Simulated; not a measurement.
**λ, α²F and ρ(T) of YbCdCu4 (F-43m)**

Wanted: the electron–phonon coupling λ, α²F(ω) and the phonon-limited resistivity of YbCdCu4 (F-43m), on meshes from cheap to dear.

Method: DFT PBEsol, scalar-relativistic, plane waves, PAW; PAW set soft_1.

## 1. The structure

It takes space group F-43m (No. 216, cubic). The conventional cell has a = 7.131 Å, b = 7.131 Å, c = 7.131 Å, α = 90.00°, β = 90.00°, γ = 90.00°. Nearest to Yb lie 12 Cu at 2.96 Å and 4 Cd at 3.09 Å. Nearest to Cd lie 12 Cu at 2.95 Å and 4 Yb at 3.09 Å. Cu has 6 Cu at 2.50 to 2.54 Å and 3 Cd at 2.95 Å and 3 Yb at 2.96 Å nearest. Farther neighbours are not listed.

## 2. Relaxation

Lattice constant and positions set the bands and the force constants, so the cell is relaxed first.

input.yaml reads:

```yaml
crystal:
  lattice:
    - [0.0, 3.5655, 3.5655]
    - [3.5655, 0.0, 3.5655]
    - [3.5655, 3.5655, 0.0]
  atoms:
    - { symbol: Yb, position: [0.75, 0.75, 0.75] }
    - { symbol: Cd, position: [0.0, 0.0, 0.0] }
    - { symbol: Cu, position: [0.37413, 0.37413, 0.37413] }
    - { symbol: Cu, position: [0.87761, 0.37413, 0.37413] }
    - { symbol: Cu, position: [0.37413, 0.37413, 0.87761] }
    - { symbol: Cu, position: [0.37413, 0.87761, 0.37413] }
kpoints:
  mp_grid: { grid: [6, 6, 6] }
hamiltonian:
  xc: pbesol
  pseudopotentials: { kind: paw, paw: { folder: soft_1 }, xc_functional: pbe }
scf:
  occupations: { method: gaussian, width: 0.1 }
output:
  forces: true
  stress: true
  eigenvalues: true
relax:
  adjacent_minimum: "off"
  f_tol: 0.005
  max_steps: 80
  cell: { stress_tol: 0.05 }
```

Command:

```bash
dft run input.yaml --threads 8 --pin off --max-ram 20480MiB --backend cpu --events-out ev --progress --plain --runs-dir out
```

Numbers of over 12 decimals in the logs are rounded to 6 here.

Output:

```text
Engine: dft, aarch64-unknown-linux-gnu
Pseudopotentials: kind: paw
Pseudopotential: Yb, paw, valence charge 24, recommended cutoff 420 eV (normal), soft_1/Yb.paw
Pseudopotential: Cd, paw, valence charge 20, recommended cutoff 420 eV (normal), soft_1/Cd.paw
Pseudopotential: Cu, paw, valence charge 19, recommended cutoff 420 eV (normal), soft_1/Cu.paw
Functional definition: PBEsol
  exchange = pbesol_x
  correlation = pbesol_c
Crystal: 6 atoms, lattice volume = 90.655 Å³
Basis set: ecut = 420 eV, 1807 PW (Γ), exchange–correlation on 72×72×72 points (8 copies of the dense FFT grid, shifted against one another)
Bands: 72, of which v1, the nominal top of the filled ones, is band 60 counted from 1 (59 counted from 0)
Symmetry: 24 space group operations
Space group: F-43m (ITA 216), of the structure as read, at distance tolerance 4.5e-5 Å
k-points: 16 of 216 (time reversal used)
Non-local potential: Yb, projectors of the file, l = 0: 3, l = 1: 2, l = 2: 2, l = 3: 3
Non-local potential: Cd, projectors of the file, l = 0: 3, l = 1: 2, l = 2: 2, l = 3: 1
Non-local potential: Cu, projectors of the file, l = 0: 3, l = 1: 2, l = 2: 3, l = 3: 1
PAW form: soft (Blöchl's): semilocal exchange-correlation on the pseudo side does not see the compensation charge
PAW frozen core: Yb, regenerated for the run's functional, and the local potential with it (the file was generated under x = pbe(κ = 0.804, μ = 0.219515), c = pbe(β = 0.066725))
PAW frozen core: Cd, regenerated for the run's functional, and the local potential with it (the file was generated under x = pbe(κ = 0.804, μ = 0.219515), c = pbe(β = 0.066725))
PAW frozen core: Cu, regenerated for the run's functional, and the local potential with it (the file was generated under x = pbe(κ = 0.804, μ = 0.219515), c = pbe(β = 0.066725))
PAW one-centre angular grid: Yb, 590 points (default); XC on 64 Gauss nodes
PAW one-centre angular grid: Cd, 590 points (default); XC on 64 Gauss nodes
PAW one-centre angular grid: Cu, 590 points (default); XC on 64 Gauss nodes
Initial density: superposition of atomic densities (chi_scale 0.1, normalization cell, long waves kept (reshape's long-wave potential 0.00 eV rms))
Initial wavefunctions: pseudopotential atomic-orbital guess
Functional: x = pbesol(κ = 0.804, μ = 0.123457), c = pbesol(β = 0.046)
SCF iter   1: F=—  HF=-48226.560935 eV  |F-HF|=—  |Δ(HF+E_count)|=         —  Δρ=3.78e-1  dr2=9.26e1  ethr=3.10e-3  ⟨swp⟩=5.8  Hψ=4843  notcnv=0  defer=3
preconditioner: auto → Kerker (q_TF=auto, 2.859 Å⁻¹)  [metal: Δε(μ)=0.044 eV  Ē_g=9.369 eV  σ=0.100 eV  W_gap=0.24  n_scr=26 (ndim 8)  ℏωp=34.4 eV  f_vac=0.000  D(μ)=3.18/eV (n_scr^D=26)]
SCF iter   2: F=—  HF=-48219.802404 eV  |F-HF|=—  |Δ(HF+E_count)|=    6.76e0  Δρ=1.98e-1  dr2=2.71e1  ethr=3.10e-3  ⟨swp⟩=3.6  Hψ=2500  notcnv=0  defer=90
SCF iter   3: F=—  HF=-48217.708354 eV  |F-HF|=—  |Δ(HF+E_count)|=    2.09e0  Δρ=5.48e-2  dr2=2.27e0  ethr=3.10e-3  ⟨swp⟩=3.0  Hψ=1939  notcnv=0  defer=86
SCF iter   4: F=—  HF=-48217.210948 eV  |F-HF|=—  |Δ(HF+E_count)|=   4.97e-1  Δρ=2.74e-2  dr2=6.32e-1  ethr=1.90e-3  ⟨swp⟩=2.7  Hψ=2260  notcnv=0  defer=86
SCF iter   5: F=—  HF=-48217.175807 eV  |F-HF|=—  |Δ(HF+E_count)|=   3.51e-2  Δρ=1.76e-2  dr2=2.38e-1  ethr=5.27e-4  ⟨swp⟩=2.0  Hψ=1865  notcnv=0  defer=86
SCF iter   6: F=—  HF=-48217.185248 eV  |F-HF|=—  |Δ(HF+E_count)|=   9.44e-3  Δρ=1.58e-2  dr2=1.51e-1  ethr=1.98e-4  ⟨swp⟩=2.0  Hψ=2212  notcnv=0  defer=87
SCF iter   7: F=—  HF=-48217.183399 eV  |F-HF|=—  |Δ(HF+E_count)|=   1.85e-3  Δρ=8.44e-3  dr2=4.66e-2  ethr=1.26e-4  ⟨swp⟩=1.9  Hψ=1486  notcnv=0  defer=87
SCF iter   8: F=—  HF=-48217.182394 eV  |F-HF|=—  |Δ(HF+E_count)|=   1.00e-3  Δρ=3.59e-3  dr2=9.34e-3  ethr=3.88e-5  ⟨swp⟩=1.9  Hψ=1198  notcnv=0  defer=87
SCF iter   9: F=—  HF=-48217.181764 eV  |F-HF|=—  |Δ(HF+E_count)|=   6.31e-4  Δρ=1.38e-3  dr2=1.49e-3  ethr=7.79e-6  ⟨swp⟩=1.8  Hψ=1386  notcnv=0  defer=87
SCF iter  10: F=—  HF=-48217.181692 eV  |F-HF|=—  |Δ(HF+E_count)|=   7.14e-5  Δρ=3.90e-4  dr2=1.16e-4  ethr=1.24e-6  ⟨swp⟩=1.8  Hψ=1272  notcnv=0  defer=87
SCF iter  11: F=—  HF=-48217.181684 eV  |F-HF|=—  |Δ(HF+E_count)|=   8.61e-6  Δρ=5.23e-5  dr2=5.47e-6  ethr=9.67e-8  ⟨swp⟩=2.0  Hψ=1826  notcnv=0  defer=87
SCF iter  12: F=—  HF=-48217.181670 eV  |F-HF|=—  |Δ(HF+E_count)|=   1.34e-5  Δρ=2.59e-5  dr2=9.85e-7  ethr=4.56e-9  ⟨swp⟩=2.2  Hψ=1979  notcnv=0  defer=87
SCF iter  13: F=—  HF=-48217.181670 eV  |F-HF|=—  |Δ(HF+E_count)|=   2.42e-7  Δρ=8.37e-6  dr2=1.16e-7  ethr=8.21e-10  ⟨swp⟩=2.1  Hψ=2004  notcnv=0  defer=87
SCF iter  14: F=-48217.181670 eV  HF=-48217.181670 eV  |F-HF|=1.82e-8  |Δ(HF+E_count)|=   4.67e-8  Δρ=2.60e-6  dr2=6.08e-9  ethr=8.33e-11  ⟨swp⟩=13.2  Hψ=7057  notcnv=0
SCF 1 converged in 14 iterations: F = -48217.181670 eV  dr2 = 6.08e-9
  greatest PAW one-centre occupation: 1.000 electrons in one spin orbital (limit 2), on the Cd atom at site 1 (counted from 0), in its partial waves of l = 0
relax step   1: F+E_penalty+E_count = -48217.18167001 eV  Δ(F+E_penalty+E_count) = +0.000e0 eV  max|allowed force component| = 2.443e-2 eV/Å  Δτ_max = 0.0000 Å  P = -2.233 GPa  Ω = 90.655 Å³  (14 SCF iters, dr2 threshold 1.00e-7 eV, accepted)
Crystal: 6 atoms, lattice volume = 88.909 Å³
Initial density: handed on by an earlier stage of this run
Initial wavefunctions: those handed on with the density
iter 1 solved again at ethr=4.18e-5 eV; its pass at ethr=3.10e-3 eV (dr2=5.02e-2 eV) is discarded
SCF iter   1: F=—  HF=-48217.204028 eV  |F-HF|=—  |Δ(HF+E_count)|=         —  Δρ=8.60e-3  dr2=4.81e-2  ethr=4.18e-5  ⟨swp⟩=2.9  Hψ=5722  notcnv=0
preconditioner: auto → Kerker (q_TF=auto, 2.868 Å⁻¹)  [metal: Δε(μ)=0.027 eV  Ē_g=10.113 eV  σ=0.100 eV  W_gap=0.15  n_scr=26 (ndim 8)  ℏωp=34.8 eV  f_vac=0.000  D(μ)=7.53/eV (n_scr^D=88)]
SCF iter   2: F=—  HF=-48217.197032 eV  |F-HF|=—  |Δ(HF+E_count)|=   7.00e-3  Δρ=1.93e-3  dr2=3.78e-3  ethr=4.01e-5  ⟨swp⟩=2.0  Hψ=1378  notcnv=0
SCF iter   3: F=—  HF=-48217.196414 eV  |F-HF|=—  |Δ(HF+E_count)|=   6.18e-4  Δρ=7.75e-4  dr2=8.85e-4  ethr=3.15e-6  ⟨swp⟩=2.2  Hψ=1760  notcnv=0
SCF iter   4: F=—  HF=-48217.196325 eV  |F-HF|=—  |Δ(HF+E_count)|=   8.90e-5  Δρ=3.12e-4  dr2=1.45e-4  ethr=7.37e-7  ⟨swp⟩=2.1  Hψ=1877  notcnv=0
SCF iter   5: F=—  HF=-48217.196408 eV  |F-HF|=—  |Δ(HF+E_count)|=   8.26e-5  Δρ=4.99e-4  dr2=9.40e-5  ethr=1.21e-7  ⟨swp⟩=2.1  Hψ=2061  notcnv=0
SCF iter   6: F=—  HF=-48217.196381 eV  |F-HF|=—  |Δ(HF+E_count)|=   2.72e-5  Δρ=5.76e-5  dr2=4.38e-6  ethr=7.83e-8  ⟨swp⟩=2.3  Hψ=1895  notcnv=0
SCF iter   7: F=—  HF=-48217.196379 eV  |F-HF|=—  |Δ(HF+E_count)|=   1.09e-6  Δρ=3.07e-5  dr2=1.34e-6  ethr=3.65e-9  ⟨swp⟩=2.7  Hψ=2199  notcnv=0
SCF iter   8: F=-48217.196379 eV  HF=-48217.196379 eV  |F-HF|=2.16e-7  |Δ(HF+E_count)|=   1.83e-9  Δρ=1.41e-5  dr2=1.15e-7  ethr=5.00e-10  ⟨swp⟩=7.8  Hψ=6200  notcnv=0
SCF 2 converged in 8 iterations: F = -48217.196379 eV  dr2 = 1.15e-7
relax step   2: F+E_penalty+E_count = -48217.19637926 eV  Δ(F+E_penalty+E_count) = -1.471e-2 eV  max|allowed force component| = 1.147e-2 eV/Å  Δτ_max = 0.0017 Å  P = -0.230 GPa  Ω = 88.909 Å³  energy of the carried Pulay correction = +8.552e-4 eV  (8 SCF iters, dr2 threshold 6.00e-7 eV, accepted)
Crystal: 6 atoms, lattice volume = 88.707 Å³
Basis set: ecut = 420 eV, 1759 PW (Γ), exchange–correlation on 72×72×72 points (8 copies of the dense FFT grid, shifted against one another)
iter 1 solved again at ethr=5.29e-7 eV; its pass at ethr=3.10e-3 eV (dr2=6.35e-4 eV) is discarded
SCF iter   1: F=—  HF=-48217.196729 eV  |F-HF|=—  |Δ(HF+E_count)|=         —  Δρ=9.91e-4  dr2=6.49e-4  ethr=5.29e-7  ⟨swp⟩=2.0  Hψ=4265  notcnv=0
preconditioner: auto → Kerker (q_TF=auto, 2.869 Å⁻¹)  [metal: Δε(μ)=0.017 eV  Ē_g=10.163 eV  σ=0.100 eV  W_gap=0.10  n_scr=26 (ndim 8)  ℏωp=34.8 eV  f_vac=0.000  D(μ)=7.27/eV (n_scr^D=64)]
SCF iter   2: F=—  HF=-48217.196646 eV  |F-HF|=—  |Δ(HF+E_count)|=   8.37e-5  Δρ=2.41e-4  dr2=5.76e-5  ethr=5.29e-7  ⟨swp⟩=2.0  Hψ=1341  notcnv=0
SCF iter   3: F=—  HF=-48217.196654 eV  |F-HF|=—  |Δ(HF+E_count)|=   8.24e-6  Δρ=9.38e-5  dr2=1.30e-5  ethr=4.80e-8  ⟨swp⟩=2.1  Hψ=1697  notcnv=0
SCF iter   4: F=—  HF=-48217.196653 eV  |F-HF|=—  |Δ(HF+E_count)|=   8.61e-7  Δρ=3.81e-5  dr2=1.91e-6  ethr=1.08e-8  ⟨swp⟩=2.0  Hψ=1875  notcnv=0
SCF iter   5: F=—  HF=-48217.196654 eV  |F-HF|=—  |Δ(HF+E_count)|=   9.50e-7  Δρ=6.53e-5  dr2=1.78e-6  ethr=1.59e-9  ⟨swp⟩=2.0  Hψ=2106  notcnv=0
SCF iter   6: F=-48217.196653 eV  HF=-48217.196653 eV  |F-HF|=3.19e-8  |Δ(HF+E_count)|=   6.50e-7  Δρ=5.66e-6  dr2=5.19e-8  ethr=1.11e-10  ⟨swp⟩=5.4  Hψ=6502  notcnv=0
the search or the solves at the SCF's close seem to have found levels that the self-consistency loop had missed (the run counts 1). By its estimate they hold under 1e-12 electrons; where the run keeps them, the occupations were computed again with them
SCF 3 converged in 6 iterations: F = -48217.196653 eV  dr2 = 5.19e-8
relax step   3: F+E_penalty+E_count = -48217.19665332 eV  Δ(F+E_penalty+E_count) = -2.741e-4 eV  max|allowed force component| = 5.064e-3 eV/Å  Δτ_max = 0.0007 Å  P = +0.016 GPa  Ω = 88.707 Å³  energy of the carried Pulay correction = +9.554e-4 eV  (6 SCF iters, dr2 threshold 1.33e-7 eV, accepted)
[...]
relax step   4: F+E_penalty+E_count = -48217.19665638 eV  Δ(F+E_penalty+E_count) = -3.054e-6 eV  max|allowed force component| = 3.457e-5 eV/Å  Δτ_max = 0.0005 Å  P = +0.000 GPa  Ω = 88.720 Å³  energy of the carried Pulay correction = +9.490e-4 eV  (6 SCF iters, dr2 threshold 1.60e-9 eV, accepted)
Initial wavefunctions: pseudopotential atomic-orbital guess (no wavefunctions were taken with the density)
iter 1 solved again at ethr=6.74e-10 eV; its pass at ethr=3.10e-3 eV (dr2=8.09e-7 eV) is discarded
SCF iter   1: F=—  HF=-48217.195651 eV  |F-HF|=—  |Δ(HF+E_count)|=         —  Δρ=3.15e-5  dr2=1.57e-7  ethr=6.74e-10  ⟨swp⟩=6.4  Hψ=10515  notcnv=0
preconditioner: auto → Kerker (q_TF=auto, 2.869 Å⁻¹)  [metal: Δε(μ)=0.015 eV  Ē_g=10.167 eV  σ=0.100 eV  W_gap=0.09  n_scr=26 (ndim 8)  ℏωp=34.8 eV  f_vac=0.000  D(μ)=7.23/eV (n_scr^D=64)]
SCF iter   2: F=—  HF=-48217.195637 eV  |F-HF|=—  |Δ(HF+E_count)|=   1.46e-5  Δρ=4.73e-5  dr2=1.21e-6  ethr=1.31e-10  ⟨swp⟩=2.6  Hψ=2157  notcnv=0
SCF iter   3: F=—  HF=-48217.195637 eV  |F-HF|=—  |Δ(HF+E_count)|=   1.07e-7  Δρ=1.26e-5  dr2=6.43e-8  ethr=1.31e-10  ⟨swp⟩=2.6  Hψ=2139  notcnv=0
SCF iter   4: F=—  HF=-48217.195637 eV  |F-HF|=—  |Δ(HF+E_count)|=   7.04e-8  Δρ=2.88e-6  dr2=4.92e-9  ethr=5.36e-11  ⟨swp⟩=3.0  Hψ=2403  notcnv=0
SCF iter   5: F=—  HF=-48217.195637 eV  |F-HF|=—  |Δ(HF+E_count)|=   1.40e-8  Δρ=1.91e-6  dr2=3.19e-9  ethr=4.10e-12  ⟨swp⟩=2.5  Hψ=2211  notcnv=0
SCF iter   6: F=—  HF=-48217.195637 eV  |F-HF|=—  |Δ(HF+E_count)|=  4.29e-10  Δρ=6.22e-7  dr2=4.06e-10  ethr=2.66e-12  ⟨swp⟩=2.1  Hψ=2068  notcnv=0
SCF iter   7: F=—  HF=-48217.195637 eV  |F-HF|=—  |Δ(HF+E_count)|=  7.28e-11  Δρ=2.30e-7  dr2=3.64e-11  ethr=1.00e-12  ⟨swp⟩=5.2  Hψ=6762  notcnv=0
SCF iter   8: F=-48217.195637 eV  HF=-48217.195637 eV  |F-HF|=7.28e-12  |Δ(HF+E_count)|=  7.28e-12  Δρ=5.75e-8  dr2=1.51e-12  ethr=1.00e-12  ⟨swp⟩=5.1  Hψ=4912  notcnv=0
SCF 5 converged in 8 iterations: F = -48217.195637 eV  dr2 = 1.51e-12
relax step   5: F+E_penalty+E_count = -48217.19563663 eV  Δ(F+E_penalty+E_count) = +1.020e-3 eV  max|allowed force component| = 2.479e-5 eV/Å  Δτ_max = 0.0000 Å  P = +0.005 GPa  Ω = 88.720 Å³  stress off target by 4.74e-3 GPa  SCF on the basis re-selected at this cell (its energy is not comparable with the rows above)  (8 SCF iters)
basis re-selected at this cell: Δ(F+E_penalty+E_count) = +1.020e-3 eV, ΔP = +0.005 GPa vs the last step (what re-selecting the basis moved, of the pressure what is left beyond the Pulay correction that the steps carried, after the strain that the cell walked since its last selection, with what the two solves' SCF thresholds leave and, on support functions, any second-order correction that the steps lacked; it is no m [...]
SCF converged after 8 iterations
Free energy (F): -48217.195637 eV
Harris-Foulkes:  -48217.195637 eV  (|F-HF|=7.28e-12)
Internal energy: -48217.159472 eV  (E = F + TS)
E sigma→0 (E₀):  -48217.177554 eV
Entropy (-TS):   -0.036165 eV (-6.027 meV/atom)
Fermi energy:    16.526986 eV
--- Per-component energies (eV) ---
  E_band       = -1668.121301
  E_kinetic    = 1846.619540
  E_local      = -26840.495338  (includes V_loc(G=0)·N_el)
  E_nonlocal   = 4623.365048
  E_hartree    = 11585.783585
  E_xc         = -596.531948
  E_vxc        = -747.139612  (∫ρ·V_xc dr)
  E_paw        = -18534.068740  (= ΣΔE_a)
  E_vpaw       = -3722.042923  (= ΣTr[D̂ρ^β])
  E_aug_tail   = 0.004796  (compensation charges beyond the density's cutoff)
  E_ewald      = -20304.130405
  E_core_change = 2.293990  (= ΣΔE_core)
  E_smearing   = -0.036165  (= −TS)
  E_closure    = -0.000000  (closes the sum)
  Σ components = -48217.195637   (vs F -48217.195637, Δ=0.00e0)
--- Forces (eV/Å), atoms counted from 1 ---
  atom   1  Yb     0.00000000    -0.00000000    -0.00000000
  atom   2  Cd    -0.00000000    -0.00000000    -0.00000000
  atom   3  Cu    -0.00002479    -0.00002479    -0.00002479
  atom   4  Cu    -0.00002479     0.00002479     0.00002479
  atom   5  Cu     0.00002479     0.00002479    -0.00002479
  atom   6  Cu     0.00002479    -0.00002479     0.00002479
  max |Σ_I F_I| component: 1.76e-17 eV/Å
--- Stress (GPa, compression-positive) ---
        0.004740      -0.000000       0.000000
       -0.000000       0.004740      -0.000000
        0.000000       0.000000       0.004740
  P = ⅓ Tr σ = 0.0047 GPa (0.047 kbar)
--- Band table (eV; the first three rows and the last of 16) ---
  k-point 0: bands = [... 56 lower, 16.1410, 16.2812, 16.2812, 16.2812, 16.5449, 17.9641, 17.9641, 19.5135, ... 8 higher]
  k-point 1: bands = [... 56 lower, 16.1435, 16.1448, 16.3252, 16.3252, 16.6640, 18.0055, 18.0055, 19.9187, ... 8 higher]
  k-point 2: bands = [... 56 lower, 16.1470, 16.1521, 16.5117, 16.5117, 16.6468, 18.2184, 18.2184, 19.4371, ... 8 higher]
  k-point 15: bands = [... 56 lower, 16.1469, 16.1479, 16.1572, 16.1802, 17.2029, 18.4703, 19.3120, 19.6402, ... 8 higher]
--- Relaxed structure (4 steps of the walk, 4 accepted, 1 SCFs on fresh bases) ---
  F+E_penalty+E_count = -48217.19563663 eV   max|allowed force component| = 2.479e-5 eV/Å   (the final SCF, on the basis selected at the relaxed cell)
  cell:  # Å, volume = 88.7197 Å³
    - [0, 3.539946, 3.539946]
    - [3.539946, 0, 3.539946]
    - [3.539946, 3.539946, 0]
  atoms:
    - { symbol: Yb, position: [0.75, 0.75, 0.75] }
    - { symbol: Cd, position: [0, 0, 0] }
    - { symbol: Cu, position: [0.374364, 0.374364, 0.374364] }
    - { symbol: Cu, position: [0.876909, 0.374364, 0.374364] }
    - { symbol: Cu, position: [0.374364, 0.374364, 0.876909] }
    - { symbol: Cu, position: [0.374364, 0.876909, 0.374364] }
```

Elapsed: 18 s, on 8 threads of Arm Neoverse V2, shared host; peak memory 0.65 GiB.

Relaxation path:

```csv
step,energy less that of the first step (eV),largest force component (eV/Å),pressure (GPa),volume (Å³)
1,0.0000,0.0244,-2.23,90.65
2,-0.0147,0.0115,-0.23,88.91
3,-0.0150,0.0051,0.02,88.71
4,-0.0150,0.0000,0.00,88.72
5*,-0.0140,0.0000,0.00,88.72
```

Relaxation steps marked * repeat the geometry before them on a plane-wave basis chosen anew for their cell, so energy and pressure can jump there.

The run keeps the 24 symmetry operations that it works with, so distortions that break them were not tested.

```
conventional cell, symmetrised  before  after  change
                         a (Å)   7.131  7.080  -0.7 %
                         b (Å)   7.131  7.080  -0.7 %
                         c (Å)   7.131  7.080  -0.7 %
              volume (Å³/atom)   15.11  14.79  -2.1 %
```

The relaxed structure:

```xyz
6
Lattice="0.0000 3.5399 3.5399 3.5399 0.0000 3.5399 3.5399 3.5399 0.0000" Properties=species:S:1:pos:R:3 pbc="T T T"
Yb    5.3099    5.3099    5.3099
Cd    0.0000    0.0000    0.0000
Cu    2.6505    2.6505    2.6505
Cu    2.6505    4.4294    4.4294
Cu    4.4294    4.4294    2.6505
Cu    4.4294    2.6505    4.4294
```

Numbers from this step:

```yaml
pressure: 0.004740 GPa
volume_per_atom: 14.79 Å³/atom
metallic_on_mesh: yes
gap_on_the_k_mesh: 0 eV
```

The largest force is now 2.5e-5 eV/Å and the largest stress component 0.0047 GPa.

## 3. Relaxing tightly for phonons

No force is left; the cell is relaxed once more with another smearing and tight thresholds.

input.yaml reads:

```yaml
crystal:
  lattice:
    - [0.0, 3.5399459521, 3.5399459521]
    - [3.5399459521, 0.0, 3.5399459521]
    - [3.5399459521, 3.5399459521, 0.0]
  atoms:
    - { symbol: Yb, position: [0.75, 0.75, 0.75] }
    - { symbol: Cd, position: [0.0, 0.0, 0.0] }
    - { symbol: Cu, position: [0.3743636664, 0.3743636664, 0.3743636664] }
    - { symbol: Cu, position: [0.8769090008, 0.3743636664, 0.3743636664] }
    - { symbol: Cu, position: [0.3743636664, 0.3743636664, 0.8769090008] }
    - { symbol: Cu, position: [0.3743636664, 0.8769090008, 0.3743636664] }
kpoints:
  mp_grid: { grid: [8, 8, 8] }
hamiltonian:
  xc: pbesol
  pseudopotentials: { kind: paw, paw: { folder: soft_1 }, xc_functional: pbe }
scf:
  occupations: { method: methfessel_paxton, width: 0.2 }
output:
  forces: true
  stress: true
  eigenvalues: true
relax:
  adjacent_minimum: "off"
  f_tol: 0.001
  max_steps: 60
  cell: { stress_tol: 0.01 }
```

Output:

```text
[the first part of the log is left out]
  E_closure    = -0.000000  (closes the sum)
  Σ components = -48217.196961   (vs F -48217.196961, Δ=0.00e0)
--- Forces (eV/Å), atoms counted from 1 ---
  atom   1  Yb     0.00000000    -0.00000000    -0.00000000
  atom   2  Cd     0.00000000    -0.00000000    -0.00000000
  atom   3  Cu    -0.00080621    -0.00080621    -0.00080621
  atom   4  Cu    -0.00080621     0.00080621     0.00080621
  atom   5  Cu     0.00080621     0.00080621    -0.00080621
[...]
--- Relaxed structure (3 steps of the walk, 3 accepted, 1 SCFs on fresh bases) ---
[...]
cell:  # Å, volume = 88.5534 Å³
    - [0, 3.537733, 3.537733]
    - [3.537733, 0, 3.537733]
    - [3.537733, 3.537733, 0]
  atoms:
    - { symbol: Yb, position: [0.750000, 0.750000, 0.750000] }
    - { symbol: Cd, position: [0, 0, 0] }
    - { symbol: Cu, position: [0.374355, 0.374355, 0.374355] }
    - { symbol: Cu, position: [0.876934, 0.374355, 0.374355] }
    - { symbol: Cu, position: [0.374355, 0.374355, 0.876934] }
    - { symbol: Cu, position: [0.374355, 0.876934, 0.374355] }
[key lines of the parts left out:]
P = ⅓ Tr σ = 0.0005 GPa (0.005 kbar)
```

Run time: 25 s. Hardware: 8 threads; peak memory 0.65 GiB; 2.4 min of CPU time.

Little changed from the start: no atom moved by 0.005 Å and no cell edge by 0.1 %.

Numbers from this step:

* pressure: 5.18e-4 GPa
* volume per atom: 14.76 Å³/atom

The largest force is now 8.1e-4 eV/Å and the largest stress component 5.2e-4 GPa, small enough for phonons.

(Continued in part 2 of 3.)

[Logs are printed without paths, hosts, clocks, repeated set-up lines and the standing remarks that a program may print on its own settings, such as how far it seeks lower states.]

[Hosts, paths, dates, database ids (printed as entryN), source tags and the programs' standing remarks are cut or masked in the printed files.]
